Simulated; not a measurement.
# 2H-HfI2 under In2SSe, AC: dipole of the cell against applied field, fitted and tested on a withheld row

System: 2H-HfI2 under In2SSe, AC, 2 I, 1 Hf, 1 Se, 2 In and 1 S in the cell. Cell as run: a = 3.838, b = 3.838, c = 30.388 Å, angles 90.0, 90.0, 120.0°, 7 atoms. From the study “Stack of 2H-HfI2 under In2SSe, shifted by two thirds of the diagonal in a perpendicular field”.

Method: plane-wave DFT, PBE-D3(BJ), built-in PAW; response to a field along the normal, atoms held. The program's warnings: vacuum below Fermi and xc potential rough in thin density. Semilocal functionals give gaps that are too small, and excitons are not included. The field series itself is without spin-orbit coupling.

The table, with one value held back:

```
applied field (V/Å)  dipole of the cell (e·Å)
               -0.2                   -0.2629
               -0.1                   -0.1635
                  0                   -0.0644
                0.1                    0.0345
                0.2                         ?
               0.35                    0.2802
```

**Question.** Choose a law, fit it, and give the withheld dipole of the cell (applied field = 0.2 V/Å).

**Law.** In a weak field the induced dipole is proportional to the field, so the points should lie on a straight line whose intercept is the permanent dipole. In symbols, p = c0 + c1 F, with dipole of the cell in e·Å.

**Fit.** Least squares on 5 rows: the means are 0.03 for F and -0.03522 for the value; the sums about the means are Sxx = 0.178 and Sxy = 0.175733. So c1 = Sxy/Sxx = 0.987264 and c0 = -0.03522 − c1 × 0.03 = -0.064838.

```
applied field (V/Å)  computed       fit  computed − fit
               -0.2   -0.2629  -0.26229        -0.00061
               -0.1   -0.1635  -0.16356         0.00006
                  0   -0.0644  -0.06484         0.00044
                0.1    0.0345   0.03389         0.00061
               0.35    0.2802   0.28070        -0.00050
```

The slope, 0.987 e Å²/V, is the response of the cell; times 14.40 eV Å it is a polarisability volume α of 14.2 Å³. Over the cell's area of 12.75 Å², 4πα/A = 14 Å, which in a slab model is d (1 − 1/ε).

**Prediction.** At applied field = 0.2 V/Å the law predicts 0.13261 e·Å. The computed value is 0.1331 e·Å, 0.00049 above the prediction (0.4 % of it). The row lies between fitted rows, so this is an interpolation. The miss is about equal to the rms residual of the fit, 0.00049.

Wall times in the study that this comes from, which may hold more runs than are used here (PBE-D3(BJ), HfIn2SeSI2, 7 atoms, k-mesh 12×12×1, cutoff 420 eV), all on 4 threads of Intel Xeon Platinum 8488C (Sapphire Rapids), shared host:

| run | runs | wall time |
| --- | --- | --- |
| SCF, bands and DOS | 2 | 33 to 36 s each |
| SCF and bands | 4 | 23 to 24 s each |

[Logs are printed without paths, hosts, clocks, repeated set-up lines and the standing remarks that a program may print on its own settings, such as how far it seeks lower states.]

[Hosts, paths, dates, database ids (printed as entryN), source tags and the programs' standing remarks are cut or masked in the printed files.]

[Maps of the electrostatic potential energy from the program leave out the sawtooth potential of an applied field or a dipole correction, so their vacuum need not be flat; planar profiles and work functions include it.]
